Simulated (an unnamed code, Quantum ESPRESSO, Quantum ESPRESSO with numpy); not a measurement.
# LaP (invented, zincblende type): band edges in two programs, part 3 of 4

Aim: do two plane-wave programs agree on the gap, masses and deformation potentials of LaP (invented, zincblende type)?

Quantum ESPRESSO 7.5 and the unnamed code; DFT PBE, scalar-relativistic, plane waves, SSSP efficiency pseudopotentials (the session's first sound run).

So far, gap (eV): step 4 (effective masses, Quantum ESPRESSO) 1.52.

### Step 5. Transport from the interpolated bands, Quantum ESPRESSO

Boltzmann transport with one relaxation time: doping only moves the chemical potential, and τ drops out of the Seebeck and Hall coefficients.

This step: DFT PBE, scalar-relativistic, plane waves, SSSP efficiency pseudopotentials (Quantum ESPRESSO with numpy post-processing).

This step gave:

```
hole density-of-states mass at 300 K     : 8.58 m_e, all valleys
electron density-of-states mass at 300 K : 10.2 m_e, all valleys; rough where light
gap used                                 : 1.522 eV
```

Mean of the diagonal. The Seebeck coefficient by n-type doping:

```
n-type doping (cm^-3)  300 K (μV/K)  600 K (μV/K)  900 K (μV/K)
               1.0e17          -956         -1011          -195
               1.0e18          -757          -813          -794
               3.0e18          -662          -718          -740
               1.0e19          -559          -614          -641
               3.0e19          -464          -520          -547
               1.0e20          -360          -416          -443
               3.0e20          -266          -321          -348
               1.0e21          -165          -218          -244
```

Mean of the diagonal. The Seebeck coefficient by p-type doping:

```
p-type doping (cm^-3)  300 K (μV/K)  600 K (μV/K)  900 K (μV/K)
               1.0e17           933           992           439
               1.0e18           735           794           800
               3.0e18           640           699           728
               1.0e19           537           595           628
               3.0e19           442           500           533
               1.0e20           338           397           429
               3.0e20           244           302           335
               1.0e21           143           199           231
```

Settings: bands on 18×18×18 points, 1247 star functions (5 a point), sums on 108×108×108; no shift of the gap.

### Step 6. Deformation potentials, Quantum ESPRESSO

Levels of different cells share no zero. Differences between bands need none; single edges are taken against the potential at the nuclei and a deep semicore band.

This step gave:

* bulk modulus: 46.4 GPa
* conduction volume potential: 3.525 eV, from the deepest semicore band
* valence volume potential: 2.92 eV, from the deepest semicore band
* C11: 49.3 GPa
* C12: 45 GPa
* C44: 9.8 GPa
* effective acoustic potentials: 3.53 eV, electrons, as the scattering model takes them: the volume part, with a shear part where a uniaxial potential or b and d were obtained; below cubic symmetry the r.m.s. over the strain directions that were run, each counted once
* volume deformation potential of the gap: 0.605 eV, dE_gap/dlnV
* pressure coefficient of the gap: -13 meV/GPa

Central differences at +-0.01; hydro per unit volume strain; trig: xy = yz = xz; mean over a degenerate set; potential at the nuclei: smooth potential under a Gaussian of 0.2 Å, mean over atoms; neither reference gives absolute potentials. Deformation, by row:

```
strain        band              point  kx (Å⁻¹)  ky (Å⁻¹)  kz (Å⁻¹)  dE/d(strain), from the electrostatic potential at the nuclei (eV)  the same from the deepest semicore band (eV)  lowest branch less the mean (eV)  highest branch less the mean (eV)
 hydro  conduction      (0,0.39,0.61)    -0.948    -0.216     0.216                                                              2.871                                         3.711                                 -                                  -
 hydro  conduction                  W    -0.948    -0.474         0                                                              2.686                                         3.525                                 -                                  -
 hydro  conduction   (0.07,0.42,0.65)    -0.948    -0.286     0.151                                                              2.835                                         3.674                                 -                                  -
 hydro     valence  (0.24,-0.5,-0.26)    -0.948    -0.462         0                                                              2.081                                          2.92                                 -                                  -
    zz  conduction      (0,0.39,0.61)    -0.948    -0.216     0.216                                                              3.365                                           4.2                                 -                                  -
    zz  conduction      (0,0.39,0.61)    -0.216     0.216     0.948                                                              1.889                                         2.725                                 -                                  -
    zz  conduction                  W    -0.948    -0.474         0                                                              1.878                                         2.713                                 -                                  -
    zz  conduction                  W    -0.948         0    -0.474                                                              4.313                                         5.148                                 -                                  -
    zz  conduction   (0.07,0.42,0.65)    -0.948    -0.286     0.151                                                              2.983                                         3.819                                 -                                  -
    zz  conduction   (0.07,0.42,0.65)     0.948     0.151    -0.286                                                              3.694                                         4.529                                 -                                  -
    zz  conduction   (0.07,0.42,0.65)    -0.286     0.151     0.948                                                              1.833                                         2.669                                 -                                  -
    zz     valence  (0.24,-0.5,-0.26)    -0.948    -0.462         0                                                              3.059                                         3.895                                 -                                  -
    zz     valence  (0.24,-0.5,-0.26)    -0.948         0    -0.462                                                              0.131                                         0.967                                 -                                  -
    zz     valence  (0.24,-0.5,-0.26)    -0.462         0    -0.948                                                              3.067                                         3.902                                 -                                  -
  trig  conduction      (0,0.39,0.61)    -0.948    -0.216     0.216                                                              0.434                                         0.434                                 -                                  -
  trig  conduction      (0,0.39,0.61)     0.216     0.948     0.216                                                             -0.487                                        -0.488                                 -                                  -
  trig  conduction                  W    -0.948    -0.474         0                                                             -0.007                                        -0.007                                 -                                  -
  trig  conduction   (0.07,0.42,0.65)    -0.948    -0.286     0.151                                                              0.365                                         0.364                                 -                                  -
  trig     valence  (0.24,-0.5,-0.26)    -0.948    -0.462         0                                                             -0.025                                        -0.025                                 -                                  -
```

One per cent more volume, by uniform scaling, moves the gap of 1.52 eV by +6 meV.

### Step 7. Zone-centre phonons and dielectric response, Quantum ESPRESSO

The response to fields and displacements at Γ gives ε∞, the Born charges and the optical modes.

This step: DFT PBE, scalar-relativistic, plane waves, SSSP efficiency pseudopotentials (Quantum ESPRESSO 7.5).

ph.in

```
phonons
&inputph
   prefix = 'x'
   outdir = './tmp'
   fildyn = 'g.dyn'
   tr2_ph = 1.0d-16
   epsil = .true.
/
0.000000000 0.000000000 0.000000000
```

scf.in

```
&control
   calculation = 'scf'
   prefix = 'x'
   outdir = './tmp'
   pseudo_dir = './pseudo'
   tprnfor = .true.
   tstress = .true.
/
&system
   ibrav = 0
   nat = 2
   ntyp = 2
   ecutwfc = 45.0
   ecutrho = 360.0
   occupations = 'fixed'
   nbnd = 10
/
&electrons
   conv_thr = 1.0d-12
   mixing_beta = 0.7
   electron_maxstep = 100
/
ATOMIC_SPECIES
 La    138.9055  La.upf
 P      30.9738  P.upf
CELL_PARAMETERS angstrom
     0.000000000    3.314204307    3.314204307
     3.314204307    0.000000000    3.314204307
     3.314204307    3.314204307    0.000000000
ATOMIC_POSITIONS crystal
 La     0.000000000   0.000000000   0.000000000
 P      0.250000000   0.250000000   0.250000000
K_POINTS automatic
 6 6 6 0 0 0
```

Command:

```bash
$ OMP_NUM_THREADS=1 mpirun -n 4 ph.x -nk 4 -in ph.in > ph.out
```

Output:

```text
[banner, memory and clock lines left out]
Program PHONON v.7.5

     ./tmp/x.save/

     file La.upf: wavefunction(s)  6S 0P 5D 0D 4F 0F renormalized

     IMPORTANT: XC functional enforced from input :
     Exchange-correlation= PBE
                           (   1   4   3   4   0   0   0)
     Any further DFT definition will be discarded
     Please, verify this is what you really want

     G-vector sticks info

     negative rho (up, down):  8.813E-05 0.000E+00
     Reading collected, re-writing distributed wavefunctions in ./tmp/

     Number and degeneracy of irreps per q-point
       N         xq(1)         xq(2)         xq(3)   N irreps
       1   0.000000000   0.000000000   0.000000000       2
        3   3

     Calculation of q =    0.0000000   0.0000000   0.0000000

     phonons

     bravais-lattice index     =            0
     lattice parameter (alat)  =       8.8571  a.u.
     unit-cell volume          =     491.3200 (a.u.)^3
     number of atoms/cell      =            2
     number of atomic types    =            2
     kinetic-energy cut-off    =      45.0000  Ry
     charge density cut-off    =     360.0000  Ry
     convergence threshold     =      1.0E-16
     beta                      =       0.7000
     number of iterations used =            4
     Exchange-correlation= PBE
                           (   1   4   3   4   0   0   0)

     celldm(1)=    8.85713  celldm(2)=    0.00000  celldm(3)=    0.00000
     celldm(4)=    0.00000  celldm(5)=    0.00000  celldm(6)=    0.00000

     crystal axes: (cart. coord. in units of alat)
               a(1) = (  0.0000  0.7071  0.7071 )
               a(2) = (  0.7071  0.0000  0.7071 )
               a(3) = (  0.7071  0.7071  0.0000 )

     reciprocal axes: (cart. coord. in units 2 pi/alat)
               b(1) = ( -0.7071  0.7071  0.7071 )
               b(2) = (  0.7071 -0.7071  0.7071 )
               b(3) = (  0.7071  0.7071 -0.7071 )

     Atoms inside the unit cell:

     Cartesian axes

     site n.  atom      mass           positions (alat units)
        1  La    138.9055   tau(    1) = (    0.00000    0.00000    0.00000  )
        2  P      30.9738   tau(    2) = (    0.35355    0.35355    0.35355  )

     Computing dynamical matrix for
                    q = (   0.0000000   0.0000000   0.0000000 )

     25 Sym.Ops. (with q -> -q+G )

     G cutoff =  715.3672  (  56833 G-vectors)     FFT grid: ( 54, 54, 54)
     G cutoff =  357.6836  (  19987 G-vectors)  smooth grid: ( 40, 40, 40)
     number of k points=    16
                       cart. coord. in units 2pi/alat
        k(    1) = (   0.0000000   0.0000000   0.0000000), wk =   0.0092593
        k(    2) = (   0.1178511   0.1178511  -0.1178511), wk =   0.0740741
        k(    3) = (   0.2357023   0.2357023  -0.2357023), wk =   0.0740741
        k(    4) = (  -0.3535534  -0.3535534   0.3535534), wk =   0.0370370
        k(    5) = (   0.2357023   0.0000000  -0.0000000), wk =   0.0555556
        k(    6) = (   0.3535534   0.1178511  -0.1178511), wk =   0.2222222
        k(    7) = (  -0.2357023  -0.4714045   0.4714045), wk =   0.2222222
        k(    8) = (  -0.1178511  -0.3535534   0.3535534), wk =   0.2222222
        k(    9) = (   0.0000000  -0.2357023   0.2357023), wk =   0.1111111
        k(   10) = (   0.4714045   0.0000000  -0.0000000), wk =   0.0555556
        k(   11) = (  -0.1178511  -0.5892557   0.5892557), wk =   0.2222222
        k(   12) = (  -0.0000000  -0.4714045   0.4714045), wk =   0.1111111
        k(   13) = (  -0.7071068   0.0000000   0.0000000), wk =   0.0277778
        k(   14) = (  -0.2357023  -0.4714045   0.7071068), wk =   0.2222222
        k(   15) = (  -0.1178511  -0.3535534   0.5892557), wk =   0.2222222
        k(   16) = (  -0.7071068   0.2357023   0.0000000), wk =   0.1111111

     PseudoPot. # 1 for La read from file:
     ./pseudo/La.upf
     Pseudo is Projector augmented-wave + core cor, Zval = 11.0
     Shape of augmentation charge: BESSEL
     Using radial grid of 1101 points,  8 beta functions with:
                l(1) =   0
                l(2) =   0
                l(3) =   1
                l(4) =   1
                l(5) =   2
                l(6) =   2
                l(7) =   3
                l(8) =   3
     Q(r) pseudized with 0 coefficients

     PseudoPot. # 2 for P  read from file:
     ./pseudo/P.upf
     Pseudo is Ultrasoft + core correction, Zval =  5.0
     Using radial grid of 1147 points,  6 beta functions with:
                l(1) =   0
                l(2) =   0
                l(3) =   1
                l(4) =   1
                l(5) =   2
                l(6) =   2
     Q(r) pseudized with 0 coefficients

     Mode symmetry, T_d (-43m)  point group:

     Electric field:
     Dielectric constant
     Born effective charges as d Force / d E

     Atomic displacements:
     There are    2 irreducible representations

     Representation     1      3 modes -  To be done

     Representation     2      3 modes -  To be done

     Alpha used in Ewald sum =   2.8000

     negative rho (up, down):  8.813E-05 0.000E+00

     Electric Fields Calculation

      thresh= 1.000E-02 alpha_mix =  0.700 |ddv_scf|^2 =  3.307E-07

      thresh= 5.750E-05 alpha_mix =  0.700 |ddv_scf|^2 =  8.056E-08

      thresh= 2.838E-05 alpha_mix =  0.700 |ddv_scf|^2 =  1.143E-09

      thresh= 3.380E-06 alpha_mix =  0.700 |ddv_scf|^2 =  1.819E-10

      thresh= 1.349E-06 alpha_mix =  0.700 |ddv_scf|^2 =  8.809E-13

      thresh= 9.386E-08 alpha_mix =  0.700 |ddv_scf|^2 =  2.726E-14

      thresh= 1.651E-08 alpha_mix =  0.700 |ddv_scf|^2 =  7.623E-16

      thresh= 2.761E-09 alpha_mix =  0.700 |ddv_scf|^2 =  2.227E-17

     End of electric fields calculation

          Dielectric constant in cartesian axis

          (       7.948680244      -0.000000000       0.000000000 )
          (       0.000000000       7.948680244       0.000000000 )
          (      -0.000000000       0.000000000       7.948680244 )

          Effective charges (d Force / dE) in cartesian axis without acoustic sum rule applied (asr)

           atom    1  La    Mean Z*:        3.23088
      Ex  (        3.23088       -0.00000       -0.00000 )
      Ey  (       -0.00000        3.23088       -0.00000 )
      Ez  (       -0.00000       -0.00000        3.23088 )
           atom    2  P     Mean Z*:       -3.22388
      Ex  (       -3.22388       -0.00000       -0.00000 )
      Ey  (        0.00000       -3.22388       -0.00000 )
      Ez  (       -0.00000       -0.00000       -3.22388 )

          Effective charges Sum: Mean:        0.00700
              0.00700       -0.00000       -0.00000
             -0.00000        0.00700       -0.00000
             -0.00000       -0.00000        0.00700

          Effective charges (d Force / dE) in cartesian axis with asr applied:
           atom    1  La    Mean Z*:        3.22738
      E*x (        3.22738        0.00000       -0.00000 )
      E*y (       -0.00000        3.22738        0.00000 )
      E*z (       -0.00000        0.00000        3.22738 )
           atom    2  P     Mean Z*:       -3.22738
      E*x (       -3.22738       -0.00000        0.00000 )
      E*y (        0.00000       -3.22738       -0.00000 )
      E*z (        0.00000       -0.00000       -3.22738 )

     Representation #   1 modes #   1   2   3

     Self-consistent Calculation

      thresh= 1.000E-02 alpha_mix =  0.700 |ddv_scf|^2 =  4.714E-08

      thresh= 2.171E-05 alpha_mix =  0.700 |ddv_scf|^2 =  1.340E-08

      thresh= 1.157E-05 alpha_mix =  0.700 |ddv_scf|^2 =  4.237E-11

      thresh= 6.509E-07 alpha_mix =  0.700 |ddv_scf|^2 =  3.342E-12

      thresh= 1.828E-07 alpha_mix =  0.700 |ddv_scf|^2 =  1.717E-14

      thresh= 1.310E-08 alpha_mix =  0.700 |ddv_scf|^2 =  3.519E-16

      thresh= 1.876E-09 alpha_mix =  0.700 |ddv_scf|^2 =  1.201E-17

     End of self-consistent calculation

     Convergence has been achieved

     Representation #   2 modes #   4   5   6

     Self-consistent Calculation

      thresh= 1.000E-02 alpha_mix =  0.700 |ddv_scf|^2 =  1.929E-07

      thresh= 4.392E-05 alpha_mix =  0.700 |ddv_scf|^2 =  4.296E-08

      thresh= 2.073E-05 alpha_mix =  0.700 |ddv_scf|^2 =  2.909E-10

      thresh= 1.706E-06 alpha_mix =  0.700 |ddv_scf|^2 =  1.293E-11

      thresh= 3.596E-07 alpha_mix =  0.700 |ddv_scf|^2 =  1.277E-13

      thresh= 3.574E-08 alpha_mix =  0.700 |ddv_scf|^2 =  2.193E-15

      thresh= 4.683E-09 alpha_mix =  0.700 |ddv_scf|^2 =  7.631E-17

     End of self-consistent calculation

     Convergence has been achieved

     Number of q in the star =    1
     List of q in the star:
          1   0.000000000   0.000000000   0.000000000

          Dielectric constant in cartesian axis

          (       7.948680244      -0.000000000       0.000000000 )
          (       0.000000000       7.948680244       0.000000000 )
          (      -0.000000000       0.000000000       7.948680244 )

          Effective charges (d Force / dE) in cartesian axis without acoustic sum rule applied (asr)

           atom    1  La    Mean Z*:        3.23088
      Ex  (        3.23088       -0.00000       -0.00000 )
      Ey  (       -0.00000        3.23088       -0.00000 )
      Ez  (       -0.00000       -0.00000        3.23088 )
           atom    2  P     Mean Z*:       -3.22388
      Ex  (       -3.22388       -0.00000       -0.00000 )
      Ey  (        0.00000       -3.22388       -0.00000 )
      Ez  (       -0.00000       -0.00000       -3.22388 )

          Effective charges Sum: Mean:        0.00700
              0.00700       -0.00000       -0.00000
             -0.00000        0.00700       -0.00000
             -0.00000       -0.00000        0.00700

          Effective charges (d Force / dE) in cartesian axis with asr applied:
           atom    1  La    Mean Z*:        3.22738
      E*x (        3.22738        0.00000       -0.00000 )
      E*y (       -0.00000        3.22738        0.00000 )
      E*z (       -0.00000        0.00000        3.22738 )
           atom    2  P     Mean Z*:       -3.22738
      E*x (       -3.22738       -0.00000        0.00000 )
      E*y (        0.00000       -3.22738       -0.00000 )
      E*z (        0.00000       -0.00000       -3.22738 )

     Diagonalizing the dynamical matrix

     q = (    0.000000000   0.000000000   0.000000000 )

 **************************************************************************
     freq (    1) =      -0.053209 [THz] =      -1.774863 [cm-1]
     freq (    2) =      -0.053209 [THz] =      -1.774863 [cm-1]
     freq (    3) =      -0.053209 [THz] =      -1.774863 [cm-1]
     freq (    4) =       6.882234 [THz] =     229.566626 [cm-1]
     freq (    5) =       6.882234 [THz] =     229.566626 [cm-1]
     freq (    6) =       6.882234 [THz] =     229.566626 [cm-1]
 **************************************************************************

     Mode symmetry, T_d (-43m)  point group:

     freq (   1-   3) =         -1.8  [cm-1]   --> T_2  G_15 P_4   I+R
     freq (   4-   6) =        229.6  [cm-1]   --> T_2  G_15 P_4   I+R
```

Numbers from this step:

* Γ frequencies: -1.77, -1.77, -1.77, 229.6, 229.6, 229.6 cm⁻¹ (negative: imaginary), no sum rule, no LO-TO term
* Γ symmetry: T_2 G_15 P_4 I+R, T_2 G_15 P_4 I+R, T_2 G_15 P_4 I+R, T_2 G_15 P_4 I+R, T_2 G_15 P_4 I+R, T_2 G_15 P_4 I+R

ε∞:

```
7.95 0.00 0.00
0.00 7.95 0.00
0.00 0.00 7.95
```

Born charge (rows field, columns displacement), before the sum rule (e), principal values of the symmetric part by kind of site:

| atom | atoms with these values | low | middle | high | mean |
| --- | --- | --- | --- | --- | --- |
| La1 | 1 | 3.23 | 3.23 | 3.23 | 3.23 |
| P2 | 1 | -3.22 | -3.22 | -3.22 | -3.22 |

In full for La1:

```
3.23 0.00 0.00
0.00 3.23 0.00
0.00 0.00 3.23
```

Normalised displacements of the dynamical-matrix file; no sum rule. The modes at Γ (shares of kinetic energy by element, %):

| mode | frequency (cm⁻¹) | symmetry | La % | P % |
| --- | --- | --- | --- | --- |
| 1 | -1.8 | T_2 G_15 P_4 I+R | 82 | 18 |
| 2 | -1.8 | T_2 G_15 P_4 I+R | 82 | 18 |
| 3 | -1.8 | T_2 G_15 P_4 I+R | 82 | 18 |
| 4 | 229.6 | T_2 G_15 P_4 I+R | 18 | 82 |
| 5 | 229.6 | T_2 G_15 P_4 I+R | 18 | 82 |
| 6 | 229.6 | T_2 G_15 P_4 I+R | 18 | 82 |

Displacements in mode 5 (229.6 cm⁻¹), the largest set to 1:
```
La1  0.13  0.01  0.22
P2  -0.56 -0.05 -1.00
```

The ε∞ is isotropic, 7.95. Mean Born charge (rows field, columns displacement), before the sum rule: La1 3.23, P2 -3.22 e.

(Part 3 of 4 ends here.)

[Launcher and loader lines and one remark on files are left out of these logs.]

[Logs are printed without paths, hosts, clocks, repeated set-up lines and the standing remarks that a program may print on its own settings, such as how far it seeks lower states.]

[Hosts, paths, dates, database ids (printed as entryN), source tags and the programs' standing remarks are cut or masked in the printed files.]
